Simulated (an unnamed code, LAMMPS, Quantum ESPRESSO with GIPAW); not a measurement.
# A simulated 27Al 3Q-MAS spectrum of Si4Al6Ca4O21

The model is an aluminosilicate glass of 35 atoms, Si4Al6Ca4O21, relaxed by DFT; shifts by GIPAW (PBE, against aqueous Al3+), field gradients by PAW. The triple-quantum MAS spectrum is simulated at 14.1 T (156.6 MHz, spin 5/2), sheared, with both axes in ppm so that δ_F1 = δ_iso − (10/17) δ_QIS and the centre of gravity δ_F2 = δ_iso + δ_QIS.

```tsv
ridge	atoms	δ_F1 (ppm)	δ_F2 (ppm)
1	1	99.16	36.95
2	1	95.86	37.59
3	1	90.07	67.41
4	1	85.21	19.77
5	1	82.92	50.68
6	1	51.32	8.20
```

Q: What are the isotropic shift and the quadrupolar product behind each ridge?

δ_iso = (17 δ_F1 + 10 δ_F2) / 27 and δ_QIS = (17/27)(δ_F2 − δ_F1) = −6000 (P_Q/ν0)² ppm, with P_Q = |C_Q| (1 + η²/3)^½.

```tsv
ridge	δ_iso (ppm)	P_Q (MHz)	surroundings in the model	mean bond (Å)	bridge angle (°)
1	76.1	12.65	Al[4]	1.791	122
2	74.3	12.24	Al[4]	1.761	127
3	81.7	7.63	Al[4]	1.787	128
4	61.0	12.97	Al[4]	1.816	136
5	71.0	9.11	Al[4]	1.750	136
6	35.3	10.53	Al[5]	1.900	122
```

The last columns come from the model and can't be read from the spectrum alone. Sites with P_Q over about 8 MHz are hard to excite and would be weak in a measured spectrum. By surroundings the 27Al shifts are Al[4]: 61.0 to 81.7; Al[5]: 35.3 ppm. A cell this small, quenched at 100 K/ps, samples local units but gives no reliable shares of them. Strain and the lack of motion tend to raise the couplings of tetrahedral and modifier sites above measured ones. Non-bridging oxygen on aluminium is rare in real glasses unless modifiers are in large excess, and a fast quench makes more of it. The cell's shape was held, which leaves principal stresses that differ by up to 6.9 GPa. In tests on four oxide crystals this set-up gave field gradients 4 to 9 % above those of a second PAW code at oxygen, and 6 % below at Al in corundum. The response used a single k-point, (¼, ¼, ¼). In tests on three oxide cells of about 25 atoms that left errors of 1 to 3.5 ppm on Si and Al, under 1 ppm on B, Li and H and 5 to 12 ppm on O (r.m.s., against a shifted 2×2×2 mesh); other nuclei were not tested. Spans missed by up to 10 ppm on Si and Al and by tens of ppm on O, so none are given for anions. The reference line of 27Al has a scatter of 4.1 ppm.

Measured cost of this study's runs, whether or not they are used above (Ca4Al6Si4O21, 35 atoms), on shared hosts:

| program | run | level | k-mesh | cutoff | hardware | wall time |
| --- | --- | --- | --- | --- | --- | --- |
| LAMMPS | dynamics of 51132 steps in all | – | – | – | 1 thread of Intel Xeon at 2.80GHz (Skylake/Cascade Lake) | – |
| unnamed code | cell relaxation | PBE | 1×1×1 | 420 eV | 4 threads of Arm Neoverse V1 | 19 s |
| unnamed code | SCF and fields at the nuclei | PBE | 2×2×2 | 420 eV | 2 threads of Intel Xeon at 2.30GHz | 19 s |
| Quantum ESPRESSO's pw.x | SCF | PBE | 1×1×1 | 50 Ry | 4 MPI ranks of Arm Neoverse V1 | – |
| Quantum ESPRESSO's gipaw.x | NMR shieldings | PBE | 1×1×1 | 50 Ry | 4 MPI ranks of Arm Neoverse V1 | – |

Each time is that of one step. Some steps read the files of earlier runs, which need not all be listed here.

[Logs are printed without paths, hosts, clocks, repeated set-up lines and the standing remarks that a program may print on its own settings, such as how far it seeks lower states.]

[Hosts, paths, dates, database ids (printed as entryN), source tags and the programs' standing remarks are cut or masked in the printed files.]

[Where a shifted k mesh is named, it is that of the shielding runs; field gradients and relaxations by the unnamed code can have run on the unshifted mesh.]

[This study's Quantum ESPRESSO runs used a patched development version (8.0dev).]
